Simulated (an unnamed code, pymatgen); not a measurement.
## Fe3As: diffraction from a script

Wanted: positions, intensities and indices of the lines of Fe3As. A made-up structure: cell and coordinates come from a PBE relaxation of a made-up starting structure.

Library: pymatgen 2026.9.24; kinematic powder X-ray diffraction, neutral independent atoms without anomalous dispersion, Lorentz-polarisation factor of an unpolarised beam without monochromator.

## Run 1: Ag Kα (mean) X-rays, λ = 0.560885 Å

Contents of sample.cif:

```cif
data_sample
_cell_length_a 3.06590
_cell_length_b 16.54236
_cell_length_c 3.94923
_cell_angle_alpha 90.0000
_cell_angle_beta 90.0000
_cell_angle_gamma 90.0000
_space_group_name_H-M_alt 'Cmcm'
_space_group_IT_number 63
loop_
_space_group_symop_operation_xyz
  'x,y,z'
  '-x,-y,-z'
  '-x,-y,z+1/2'
  'x,y,-z+1/2'
  'x,-y,-z'
  '-x,y,z'
  '-x,y,-z+1/2'
  'x,-y,z+1/2'
  'x+1/2,y+1/2,z'
  '-x+1/2,-y+1/2,-z'
  '-x+1/2,-y+1/2,z+1/2'
  'x+1/2,y+1/2,-z+1/2'
  'x+1/2,-y+1/2,-z'
  '-x+1/2,y+1/2,z'
  '-x+1/2,y+1/2,-z+1/2'
  'x+1/2,-y+1/2,z+1/2'
loop_
_atom_site_label
_atom_site_type_symbol
_atom_site_fract_x
_atom_site_fract_y
_atom_site_fract_z
_atom_site_occupancy
  As1 As 0.500000 0.83335 0.250000 1
  Fe1 Fe 0.500000 0.69027 0.250000 1
  Fe2 Fe 0.000000 0.94286 0.250000 1
  Fe3 Fe 0.000000 0.56173 0.250000 1
```

Contents of run.py:

```python
from pymatgen.analysis.diffraction.xrd import XRDCalculator
from pymatgen.io.cif import CifParser

s = CifParser("sample.cif", occupancy_tolerance=1.01).parse_structures(primitive=False)[0]
print(s.composition.formula, "|", len(s), "sites | density %.3f g/cm^3" % s.density)
calc = XRDCalculator(wavelength="AgKa")
pat = calc.get_pattern(s, two_theta_range=(1, 20))
print("2theta      d       I   hkl x multiplicity")
for tt, d, i, hkls in zip(pat.x, pat.d_hkls, pat.y, pat.hkls):
    if i >= 0.1:
        print("%7.3f %7.4f %7.2f  " % (tt, d, i) + " ".join("(" + " ".join(map(str, h["hkl"])) + ")x%d" % h["multiplicity"] for h in hkls))
```

```console
$ python run.py
```

```text
Fe12 As4 | 16 sites | density 8.040 g/cm^3
2theta      d       I   hkl x multiplicity
  3.886  8.2712    0.73  (0 2 0)x2
  7.777  4.1356    2.89  (0 4 0)x2
  9.027  3.5638    3.54  (0 2 1)x4
 10.676  3.0146    1.09  (1 1 0)x4
 11.270  2.8561    0.24  (0 4 1)x4
 11.676  2.7571    2.82  (0 6 0)x2
 12.015  2.6796    2.49  (1 3 0)x4
 13.442  2.3962   28.47  (1 1 1)x8
 14.252  2.2607    3.04  (0 6 1)x4
 14.328  2.2488    1.25  (1 5 0)x4
 14.532  2.2173   63.60  (1 3 1)x8
 15.589  2.0678   34.17  (0 8 0)x2
 16.330  1.9746   42.78  (0 0 2)x2
 16.502  1.9542  100.00  (1 5 1)x8
 17.234  1.8717    4.37  (1 7 0)x4
 17.612  1.8319    8.49  (0 8 1)x4
 18.110  1.7819    0.68  (0 4 2)x4
 19.088  1.6914    6.14  (1 7 1)x8
 19.521  1.6542    2.98  (0 10 0)x2
 19.550  1.6518    0.48  (1 1 2)x8
```

Time and hardware: 1.2 s on 4 threads of Arm Neoverse V2 (shared host), peak memory 0.2 GiB.

20 lines are printed; the strongest is 151 at 16.50° (d = 1.954 Å).

## Run 2: Ag Kα (mean) X-rays, λ = 0.560885 Å

Changes to sample.cif:

```diff
@@ -38 +38 @@
-  Fe3 Fe 0.000000 0.56173 0.250000 1
+  Fe3 Fe 0.000000 0.56173 0.250000 0.95
```

```console
$ python run.py
```

```text
Fe11.8 As4 | 16 sites | density 7.948 g/cm^3
2theta      d       I   hkl x multiplicity
  3.886  8.2712    0.30  (0 2 0)x2
  7.777  4.1356    2.99  (0 4 0)x2
  9.027  3.5638    4.31  (0 2 1)x4
 10.676  3.0146    0.78  (1 1 0)x4
 11.270  2.8561    0.10  (0 4 1)x4
 11.676  2.7571    3.19  (0 6 0)x2
 12.015  2.6796    2.77  (1 3 0)x4
 13.442  2.3962   30.11  (1 1 1)x8
 14.252  2.2607    2.80  (0 6 1)x4
 14.328  2.2488    1.18  (1 5 0)x4
 14.532  2.2173   62.74  (1 3 1)x8
 15.589  2.0678   34.17  (0 8 0)x2
 16.330  1.9746   42.98  (0 0 2)x2
 16.502  1.9542  100.00  (1 5 1)x8
 17.234  1.8717    4.88  (1 7 0)x4
 17.612  1.8319    8.75  (0 8 1)x4
 18.110  1.7819    0.70  (0 4 2)x4
 19.088  1.6914    6.57  (1 7 1)x8
 19.521  1.6542    2.91  (0 10 0)x2
 19.550  1.6518    0.36  (1 1 2)x8
```

Run time: 1.2 s on 4 threads of Arm Neoverse V2 (shared host), peak memory 0.2 GiB.

20 lines are printed; the strongest is 151 at 16.50° (d = 1.954 Å), with vacancies on the Fe site 4, x = 0.05.

## Run 3: Ag Kα (mean) X-rays, λ = 0.560885 Å

Changes to sample.cif:

```diff
@@ -38 +38 @@
-  Fe3 Fe 0.000000 0.56173 0.250000 0.95
+  Fe3 Fe 0.000000 0.56173 0.250000 0.9
```

```console
$ python run.py
```

```text
Fe11.6 As4 | 16 sites | density 7.855 g/cm^3
2theta      d       I   hkl x multiplicity
  7.777  4.1356    3.09  (0 4 0)x2
  9.027  3.5638    5.18  (0 2 1)x4
 10.676  3.0146    0.51  (1 1 0)x4
 11.676  2.7571    3.60  (0 6 0)x2
 12.015  2.6796    3.08  (1 3 0)x4
 13.442  2.3962   31.85  (1 1 1)x8
 14.252  2.2607    2.56  (0 6 1)x4
 14.328  2.2488    1.11  (1 5 0)x4
 14.532  2.2173   61.85  (1 3 1)x8
 15.589  2.0678   34.18  (0 8 0)x2
 16.330  1.9746   43.19  (0 0 2)x2
 16.502  1.9542  100.00  (1 5 1)x8
 17.234  1.8717    5.45  (1 7 0)x4
 17.612  1.8319    9.03  (0 8 1)x4
 18.110  1.7819    0.72  (0 4 2)x4
 19.088  1.6914    7.02  (1 7 1)x8
 19.521  1.6542    2.85  (0 10 0)x2
 19.550  1.6518    0.25  (1 1 2)x8
```

Time and hardware: 1.3 s on 4 threads of Arm Neoverse V2, on a shared host, peak memory 0.2 GiB.

18 lines are printed; the strongest is 151 at 16.50° (d = 1.954 Å), with vacancies on the Fe site 4, x = 0.1.

## Run 4

Contents of run.py:

```python
from pymatgen.analysis.diffraction.xrd import XRDCalculator
from pymatgen.core import Lattice, Structure

s = Structure.from_spacegroup(
    "Cmcm", Lattice.orthorhombic(3.0659, 16.54236, 3.94923),
    ["As", "Fe", "Fe", "Fe"],
    [[0.5, 0.83335, 0.25],
     [0.5, 0.69027, 0.25],
     [0, 0.94286, 0.25],
     [0, 0.56173, 0.25]], tol=1e-3)
print(s.composition.formula, "|", len(s), "sites | density %.3f g/cm^3" % s.density)
calc = XRDCalculator(wavelength="MoKa1", symprec=1.5, debye_waller_factors={"As": 0.83, "Fe": 1.16})
pat = calc.get_pattern(s, two_theta_range=(1, 30))
from math import pi
print("  2theta        Q        d        I  hkl")
for tt, d, i, hkls in zip(pat.x, pat.d_hkls, pat.y, pat.hkls):
    if i >= 1:
        print(f"{tt:8.3f} {2 * pi / d:8.4f} {d:8.4f} {i:8.2f}  " + " ".join("(" + " ".join(map(str, h["hkl"])) + ")x%d" % h["multiplicity"] for h in hkls))
```

```console
$ python run.py
```

```text
Fe12 As4 | 16 sites | density 8.040 g/cm^3
  2theta        Q        d        I  hkl
   9.839   1.5193   4.1356     3.30  (0 4 0)x2
  11.422   1.7630   3.5638     4.07  (0 2 1)x4
  13.512   2.0843   3.0146     1.24  (1 1 0)x4
  14.781   2.2789   2.7571     3.15  (0 6 0)x2
  15.211   2.3449   2.6796     2.82  (1 3 0)x4
  17.022   2.6221   2.3962    30.43  (1 1 1)x8
  18.052   2.7794   2.2607     3.13  (0 6 1)x4
  18.148   2.7940   2.2488     1.22  (1 5 0)x4
  18.407   2.8337   2.2173    65.08  (1 3 1)x8
  19.751   3.0386   2.0678    34.53  (0 8 0)x2
  20.693   3.1820   1.9746    42.85  (0 0 2)x2
  20.912   3.2153   1.9542   100.00  (1 5 1)x8
  21.845   3.3569   1.8717     4.36  (1 7 0)x4
  22.326   3.4299   1.8319     8.48  (0 8 1)x4
  24.208   3.7149   1.6914     6.10  (1 7 1)x8
  24.759   3.7982   1.6542     2.82  (0 10 0)x2
  25.526   3.9139   1.6054     1.40  (0 6 2)x4
  25.783   3.9526   1.5896     1.44  (1 3 2)x8
  26.002   3.9857   1.5764     2.56  (1 9 0)x4
  26.753   4.0988   1.5330    17.80  (2 0 0)x2
  28.759   4.3998   1.4281    18.59  (0 8 2)x4
```

It took 1.2 s on 4 threads of Arm Neoverse V2 (shared host), peak memory 0.2 GiB.

The tolerance is unsoundly loose, but the program finds the same group here.

## Run 5: Ag Kα (mean) X-rays, λ = 0.560885 Å

Changes to sample.cif:

```diff
@@ -38 +38 @@
-  Fe3 Fe 0.000000 0.56173 0.250000 0.9
+  Fe3 Fe 0.000000 0.56173 0.250000 0.8
```

Contents of run.py:

```python
from pymatgen.analysis.diffraction.xrd import XRDCalculator
from pymatgen.io.cif import CifParser

s = CifParser("sample.cif", occupancy_tolerance=1.01).parse_structures(primitive=False)[0]
print(s.composition.formula, "|", len(s), "sites | density %.3f g/cm^3" % s.density)
calc = XRDCalculator(wavelength="AgKa")
pat = calc.get_pattern(s, two_theta_range=(1, 20))
print("2theta      d       I   hkl x multiplicity")
for tt, d, i, hkls in zip(pat.x, pat.d_hkls, pat.y, pat.hkls):
    if i >= 0.1:
        print("%7.3f %7.4f %7.2f  " % (tt, d, i) + " ".join("(" + " ".join(map(str, h["hkl"])) + ")x%d" % h["multiplicity"] for h in hkls))
```

```console
$ python run.py
```

```text
Fe11.2 As4 | 16 sites | density 7.670 g/cm^3
2theta      d       I   hkl x multiplicity
  3.886  8.2712    0.18  (0 2 0)x2
  7.777  4.1356    3.30  (0 4 0)x2
  9.027  3.5638    7.26  (0 2 1)x4
 10.676  3.0146    0.13  (1 1 0)x4
 11.676  2.7571    4.53  (0 6 0)x2
 12.015  2.6796    3.78  (1 3 0)x4
 13.442  2.3962   35.63  (1 1 1)x8
 14.252  2.2607    2.09  (0 6 1)x4
 14.328  2.2488    0.98  (1 5 0)x4
 14.532  2.2173   60.03  (1 3 1)x8
 15.589  2.0678   34.18  (0 8 0)x2
 16.330  1.9746   43.62  (0 0 2)x2
 16.502  1.9542  100.00  (1 5 1)x8
 17.234  1.8717    6.72  (1 7 0)x4
 17.612  1.8319    9.61  (0 8 1)x4
 18.110  1.7819    0.77  (0 4 2)x4
 19.088  1.6914    8.02  (1 7 1)x8
 19.521  1.6542    2.71  (0 10 0)x2
```

It took 1.2 s on 4 threads of Arm Neoverse V2, on a shared host, peak memory 0.2 GiB.

18 lines are printed; the strongest is 151 at 16.50° (d = 1.954 Å), with vacancies on the Fe site 4, x = 0.2.

**Reading.** The cell of run 1 is orthorhombic, Cmcm. All indices obey h+k=2n, so the lattice is C-centred (C). Further conditions: h0l: l=2n (conditions on zones mark glide planes, those on rows screw axes). Absences alone leave Cmc2_1, C2cm and Cmcm; intensities must choose among them.

[Logs are printed without paths, hosts, clocks, repeated set-up lines and the standing remarks that a program may print on its own settings, such as how far it seeks lower states.]

[A formula made up here can match a known compound.]
